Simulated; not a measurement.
# SiC/ZrN: a contact from a semiconductor to a metal, part 3 of 5

Wanted: barrier heights, local density of states and T(E) for SiC/ZrN. The semiconductor is SiC zinc blende(111), undoped, with its far face capped by hydrogen, and the metal is ZrN rock salt(111), in direct contact. After relaxation the nearest pair at the metal is Zr–Si at 3.08 Å, at a slant. The common net has a side of 3.097 Å, which strains the semiconductor by +0.0 % and the metal by -4.8 %, against typed lattice constants near PBE's. The first steps treat the bulk crystals alone.

PBE DFT, plane waves, PAW files (the session's first sound run).

So far. Step 4 (Relaxation): The largest force component on a free atom ends at 0.0099 eV/Å. At one or more of this run's solves the program warned of density in the dipole ramp over its bound, where dipole, forces and levels can be off.

### Step 5. The contact's transmission, atomic planes in the barrier 6, gap between the electrodes 10.15 Å

This step: PBE DFT, plane waves, PAW files; ballistic transmission by layer matching between semi-infinite leads.

System of this step: SiC/ZrN. The cell holds 34 atoms: 10 C, 10 Si, 7 Zr, 6 N and 1 H. Cell: a = 3.097 Å, b = 3.097 Å, c = 57.568 Å, α = 90.0°, β = 90.0°, γ = 120.0°. Regions: left electrode, 14 atoms (7 C and 7 Si); barrier, 6 atoms (3 C and 3 Si); right electrode, 13 atoms (7 Zr and 6 N). Vacuum lies along c.

The semiconductor is one lead and the metal the other. The lead's open channels mark its band edges against the Fermi level.

input.yaml reads:

```yaml
crystal:
  lattice:
    - [3.097, 0.0, 0.0]
    - [-1.5485, 2.6820806755, 0.0]
    - [0.0, 0.0, 57.5677487376]
  atoms:
    - { symbol: C, position: [0.66666667, 0.33333333, 0.1407037825] }
    - { symbol: Si, position: [0.0, 0.0, 0.151684051] }
    - { symbol: C, position: [0.0, 0.0, 0.1846289401] }
    - { symbol: Si, position: [0.33333333, 0.66666667, 0.1956092085] }
    - { symbol: C, position: [0.33333333, 0.66666667, 0.2285540976] }
    - { symbol: Si, position: [0.66666667, 0.33333333, 0.239534366] }
    - { symbol: C, position: [0.66666667, 0.33333333, 0.2724792551] }
    - { symbol: Si, position: [0.0, 0.0, 0.2834595235] }
    - { symbol: C, position: [0.0, 0.0, 0.3164044126] }
    - { symbol: Si, position: [0.33333333, 0.66666667, 0.327384681] }
    - { symbol: C, position: [0.33333333, 0.66666667, 0.3603295701] }
    - { symbol: Si, position: [0.66666667, 0.33333333, 0.3713098385] }
    - { symbol: C, position: [0.66666667, 0.33333333, 0.4042443971] }
    - { symbol: Si, position: [0.0, 0.0, 0.415223019] }
    - { symbol: C, position: [0.0, 0.0, 0.4481624278] }
    - { symbol: Si, position: [0.33333333, 0.66666667, 0.459143436] }
    - { symbol: C, position: [0.33333333, 0.66666667, 0.4921007889] }
    - { symbol: Si, position: [0.66666667, 0.33333333, 0.5030563992] }
    - { symbol: C, position: [0.66666667, 0.33333333, 0.5360259804] }
    - { symbol: Si, position: [0.0, 0.0, 0.5480166829] }
    - { symbol: Zr, position: [0.33333333, 0.66666667, 0.5916205317] }
    - { symbol: "N", position: [0.66666667, 0.33333333, 0.6154752222] }
    - { symbol: Zr, position: [0.0, 0.0, 0.6389140367] }
    - { symbol: "N", position: [0.33333333, 0.66666667, 0.6628630469] }
    - { symbol: Zr, position: [0.66666667, 0.33333333, 0.6868120571] }
    - { symbol: "N", position: [0.0, 0.0, 0.7107610673] }
    - { symbol: Zr, position: [0.33333333, 0.66666667, 0.7347100775] }
    - { symbol: "N", position: [0.66666667, 0.33333333, 0.7586590876] }
    - { symbol: Zr, position: [0.0, 0.0, 0.7826080978] }
    - { symbol: "N", position: [0.33333333, 0.66666667, 0.806557108] }
    - { symbol: Zr, position: [0.66666667, 0.33333333, 0.8305061182] }
    - { symbol: "N", position: [0.0, 0.0, 0.8544551284] }
    - { symbol: Zr, position: [0.33333333, 0.66666667, 0.8784041385] }
    - { symbol: H, position: [0.66666667, 0.33333333, 0.1215958615] }
kpoints:
  mp_grid: { grid: [12, 12, 1] }
scf:
  occupations: { method: fermi_dirac, width: 0.1 }
  max_iter: 150
hamiltonian:
  xc: pbe
efield:
  axis: 3
  dipole_correction: true
output:
  transmission:
    kmesh: [18, 18]
    e_range: [-2.5, 2.5]
    de: 0.05
    leads: [[5, 7], [26, 28]]
  dos: { projected: true, e_range: [-6, 5], de: 0.05 }
  write_potential: true
  write_density: true
  volumetric_format: npy
  elf: true
```

On the command line:

```
$ dft run input.yaml --threads 4 --pin off --max-ram 10240MiB --backend cpu --events-out ev --progress --plain --runs-dir out
```

Numbers of over 12 decimals in the logs are rounded to 6 here.

Output:

```text
[...]
Crystal: 34 atoms, lattice volume = 478.181 Å³
Basis set: ecut = 420 eV, 9313 PW (Γ)
Bands: 132, of which v1, the nominal top of the filled ones, is band 98 counted from 1 (97 counted from 0)
Symmetry: 6 space group operations
[...]
k-points: 19 of 144 (time reversal used)
[...]
SCF iter   1: F=—  HF=-40497.287757 eV  |F-HF|=—  |Δ(HF+E_count)|=         —  Δρ=9.99e-3  dr2=3.34e1  ethr=1.77e-3  p=-0.128 e·Å  D=-4.84e-2 V/Å  ΔV_dip=2.78 eV  dr2_dipole=3.39e0  V_vac-E_F(+/−)=5.36/2.65 eV  ⟨swp⟩=11.1  Hψ=14411  notcnv=0  defer=84
[...]
SCF iter  29: F=-40496.885482 eV  HF=-40496.885482 eV  |F-HF|=4.32e-8  |Δ(HF+E_count)|=   6.50e-7  Δρ=1.76e-6  dr2=3.94e-8  ethr=5.13e-11  p=-0.056 e·Å  D=-2.13e-2 V/Å  ΔV_dip=1.23 eV  dr2_dipole=2.16e-8  V_vac-E_F(+/−)=4.46/3.26 eV  ⟨swp⟩=19.5  Hψ=12884  notcnv=0
[...]
SCF 1 converged in 29 iterations: F = -40496.885482 eV  dr2 = 3.94e-8
[...]
transmission: 183 of 1813 steps passed
transmission: 364 of 1813 steps passed
[...]
transmission: 1813 of 1813 steps passed
WARN: The output density's exchange-correlation potential varies sharply where the density is thin. Do not read a vacuum level from v_tot or v_xc, or from such a field of the output density. On a cell that repeats whose density bears no net charge and no dipole along the vacuum's axis use v_es (v_loc + v_h of the components); under efield.dipole_correction with no amplitude use v_es + v_field, which holds any externa [...]
SCF converged after 29 iterations
Free energy (F): -40496.885482 eV
[...]
Internal energy: -40496.679692 eV  (E = F + TS)
E sigma→0 (E₀):  -40496.782587 eV
Entropy (-TS):   -0.205790 eV (-6.053 meV/atom)
Fermi energy:    9.728423 eV
Dipole field:    D = -0.021166 V/Å  (p = -0.055934 e·Å, saw-weighted, corrected)
Work function:   Φ+ = 4.4546 eV (in doubt: plateau slope 1.8e-1 eV/Å)   Φ− = 3.2639 eV
[...]
--- Band table (eV; the first three rows and the last of 19) ---
  k-point 0: bands = [... 94 lower, 9.0195, 9.2290, 9.5900, 9.7775, 9.7775, 10.1250, 10.1250, 10.1983, ... 30 higher]
  k-point 1: bands = [... 94 lower, 9.0095, 9.2457, 9.4034, 9.7308, 9.9653, 9.9696, 10.2356, 10.2796, ... 30 higher]
  k-point 2: bands = [... 94 lower, 8.6128, 8.9280, 9.3288, 9.6114, 9.9046, 10.2841, 10.4464, 10.5110, ... 30 higher]
  k-point 18: bands = [... 94 lower, 9.5556, 9.7029, 10.7293, 10.7403, 10.7855, 10.8701, 10.9277, 11.0122, ... 30 higher]
--- Transmission ---
  basis      : 73 plane waves across, 49 finite elements along
  points     : 37, standing for a mesh of 18 x 18
  energies   : 101 from -2.500000 to 2.500000 eV about the Fermi level, 0.050000 eV apart; the leads are filled to 0.000000 eV, and channels, transmission and decay are at 0.000000 eV
  crystal 0  : C1Si1, at the sites [5, 7], period 2.5287 Å, over 24.02 Å; its Hamiltonian steps by up to 3.2 meV
    offset         : up to 0.0000 Å between an atom of the period and one for which it stands
    channels       : 0.000000e0 a spin
    conductance    : none, the energies end too early or step too widely for 300 K: set another output.transmission.e_range or a lower de, or, where they end at an eighth of basis.ecutwfc, a higher one
    slowest decay  : 0.1659 /Å at (0.5000, 0.0000)
  crystal 1  : Zr1N1, at the sites [26, 28], period 2.7574 Å, over 15.17 Å; its Hamiltonian steps by up to 41.4 meV: too much for a lead, lay more layers or, if its atoms are ordered, name the step of that order
[...]
channels       : 1.148148e0 a spin
[...]
slowest decay  : 0.0684 /Å at (0.2778, 0.2778)
  junction   : crystal 0 to crystal 1, 19.48 to 42.12 Å
    transmission   : 0.000000e0 a spin
[...]
```

Elapsed: 2.7 min, on 4 threads of Arm Neoverse V2, shared host; peak memory 2.4 GiB; 11 min of CPU time.

This step gave:

```
free energy                                         : -40496.8855 eV
Fermi energy                                        : 9.728 eV
level to which the leads are filled                 : 0 eV from the Fermi level
transmission at the Fermi level (a spin, zone mean) : 0
channels of the lower lead                          : 0
channels of the upper lead                          : 1.148
potential step in the lower lead                    : 3.2 meV
potential step in the upper lead                    : 41.4 meV
```

One spin. The transmission, zone mean by energy, zero at the Fermi level:

energy (eV), transmission, zone mean and a bar:
```
   -2.400      0.043 ########
   -2.200      0.035 ######
   -2.000      0.105 ###################
   -1.800      0.077 ##############
   -1.750      0.103 ###################
   -1.600      0.092 #################
   -1.500      0.107 ####################
   -1.400      0.087 ################
   -1.200      0.032 ######
   -1.000      0.003 #
   -0.800      0.000 
   -0.600      0.000 
   -0.400      0.000 
   -0.200      0.000 
    0.000      0.000 
    0.200      0.000 
    0.400      0.000 
    0.600      0.001 
    0.800      0.002 
    1.000      0.004 #
    1.200      0.007 #
    1.400      0.011 ##
    1.600      0.017 ###
    1.800      0.029 #####
    2.000      0.043 ########
    2.200      0.111 #####################
    2.400      0.162 ##############################
```

One spin. Open channels, zone mean against energy, zero at the Fermi level:

| energy (eV) | lower lead | upper lead |
| --- | --- | --- |
| -2.50 | 1.52 | 0.201 |
| -2.35 | 1.41 | 0.231 |
| -2.25 | 1.35 | 0.287 |
| -2.10 | 1.21 | 0.380 |
| -1.95 | 0.972 | 0.417 |
| -1.80 | 0.75 | 0.417 |
| -1.70 | 0.676 | 0.454 |
| -1.55 | 0.509 | 0.583 |
| -1.40 | 0.435 | 0.620 |
| -1.30 | 0.306 | 0.657 |
| -1.15 | 0.157 | 0.716 |
| -1.00 | 0.0648 | 0.772 |
| -0.90 | 0 | 0.883 |
| -0.75 | 0 | 0.957 |
| -0.60 | 0 | 0.994 |
| -0.45 | 0 | 1.03 |
| -0.35 | 0 | 1.05 |
| -0.20 | 0 | 1.09 |
| -0.05 | 0 | 1.07 |
| 0.00 | 0 | 1.15 |
| 0.05 | 0 | 1.24 |
| 0.20 | 0 | 1.35 |
| 0.35 | 0 | 1.44 |
| 0.45 | 0.00926 | 1.44 |
| 0.60 | 0.0278 | 1.52 |
| 0.75 | 0.0648 | 1.61 |
| 0.90 | 0.120 | 1.61 |
| 1.00 | 0.120 | 1.59 |
| 1.15 | 0.176 | 1.52 |
| 1.30 | 0.176 | 1.69 |
| 1.40 | 0.213 | 1.65 |
| 1.55 | 0.306 | 1.74 |
| 1.70 | 0.306 | 1.72 |
| 1.80 | 0.343 | 1.69 |
| 1.95 | 0.361 | 1.80 |
| 2.10 | 0.472 | 1.94 |
| 2.25 | 0.528 | 1.96 |
| 2.35 | 0.528 | 1.90 |
| 2.50 | 0.602 | 1.85 |

Projected DOS an atom over height of the atomic layer and energy from the Fermi level. Layers: H C Si C Si C Si C Si C Si C Si C Si C Si C Si C Si Zr N Zr N Zr N Zr N Zr N Zr N Zr; projections on atoms miss part of the total, and the computed bands can run out at the top of the range; a column is the mean of 3 neighbouring layers, the last of those left over.

Ten even steps from '0' (0.00 states/eV) to '9' (1.75 states/eV), each cell a mean:
```
111111243525
111111154634
111111253639
000000142438
000000043527
000000032328
000000032326
000000031224
000000031213
000000031219
000000021109
000000021106
000101120114
121212220002
132322210000
132323200000
132323201000
132323212121
132323234342
121222269793
221212266572
211112144341
```
Columns: height of the atomic layer (Å) from 7.94 to 50.6 (not evenly spaced); rows upwards: energy from the Fermi level (eV) from -6 to 5.

Valence density in the ca plane at fractional y = 0.333, with atoms of C and Si and N and Zr and H within 0.2 Å of it. It is the smooth field of the valence electrons, not physical close to the nuclei.

Ten even steps from '0' (0.1 e/Å³) to '9' (3.9 e/Å³), each cell a mean:
```
00000000001100011210000000001211000000024420
00000000000001123320000000015752000000279951
00000000000001234421000000027973000000298971
00000000000001123320000000014642000000169951
00000000001100001110000000001110000000023310
00111000001000000000000011100000111011000000
00121000011000000000000012200000121111000001
00111000001000000000000001100000111000000000
```
Columns run along c (16.0 Å, from fractional 0.43 to 0.71 of the cell), rows up along a (3.1 Å). Atoms in or near the plane, at fractional coordinates: Si at (0.50, 0.67), C at (0.54, 0.67), N at (0.62, 0.67), Zr at (0.69, 0.67).

ELF in the ca plane at fractional y = 0.333, with atoms of C and Si and N and Zr and H within 0.2 Å of it. It is the smooth field of the valence electrons, not physical close to the nuclei.

Values, 5 rows by 16 columns, each cell a mean:
```
0.16 0.36 0.16 0.53 0.43 0.69 0.75 0.33 0.23 0.23 0.70 0.48 0.16 0.22 0.59 0.44
0.03 0.07 0.07 0.24 0.37 0.77 0.41 0.23 0.29 0.43 0.50 0.66 0.21 0.18 0.55 0.58
0.15 0.35 0.16 0.52 0.43 0.69 0.74 0.32 0.23 0.25 0.69 0.49 0.16 0.23 0.59 0.44
0.53 0.81 0.36 0.63 0.49 0.25 0.56 0.48 0.24 0.35 0.26 0.24 0.27 0.54 0.23 0.32
0.54 0.82 0.36 0.63 0.48 0.23 0.55 0.49 0.23 0.35 0.24 0.25 0.29 0.55 0.21 0.32
```
Columns run along c (16.0 Å, from fractional 0.43 to 0.71 of the cell), rows up along a (3.1 Å). Atoms in or near the plane, at fractional coordinates: Si at (0.50, 0.67), C at (0.54, 0.67), N at (0.62, 0.67), Zr at (0.69, 0.67).

Electrostatic potential energy in the ca plane at fractional y = 0.333, with atoms of C and Si and N and Zr and H within 0.2 Å of it. With pseudopotentials it is smooth inside the atoms' cores, unlike the true potential.

Values in eV, 5 rows by 16 columns, each cell a mean:
```
  9   4 -22   3  -8   9  10   6  -3  -1   5   8 -19 -24   7   5
 11  -5 -49 -11 -44   9  11   9 -26 -20   8   7 -37 -43   6   8
  9   4 -23   2 -10   9  10   5  -4  -2   5   8 -19 -24   7   5
  5   9   7  10   5   4   7  -6   5   3  -5   7   5   4   7  -4
  5   9   7  11   5   3   7  -5   5   3  -6   7   5   5   7  -4
```
Columns run along c (16.0 Å, from fractional 0.46 to 0.74 of the cell; values clipped at the 3rd and 97th percentile), rows up along a (3.1 Å). Atoms in or near the plane, at fractional coordinates: Si at (0.50, 0.67), C at (0.54, 0.67), N at (0.62, 0.67), Zr at (0.69, 0.67).

The semiconductor's channels close between -1.00 and +0.45 eV. In the worse lead the potential repeats within 41 meV, which the program flags as too much for a lead, so the metal lead, which has this step, is on the short side. At one or more of this run's solves the program warned of density in the dipole ramp over its bound, where dipole, forces and levels can be off.

(Part 3 of 5 ends here.)

[Logs are printed without paths, hosts, clocks, repeated set-up lines and the standing remarks that a program may print on its own settings, such as how far it seeks lower states.]

[Hosts, paths, dates, database ids (printed as entryN), source tags and the programs' standing remarks are cut or masked in the printed files.]
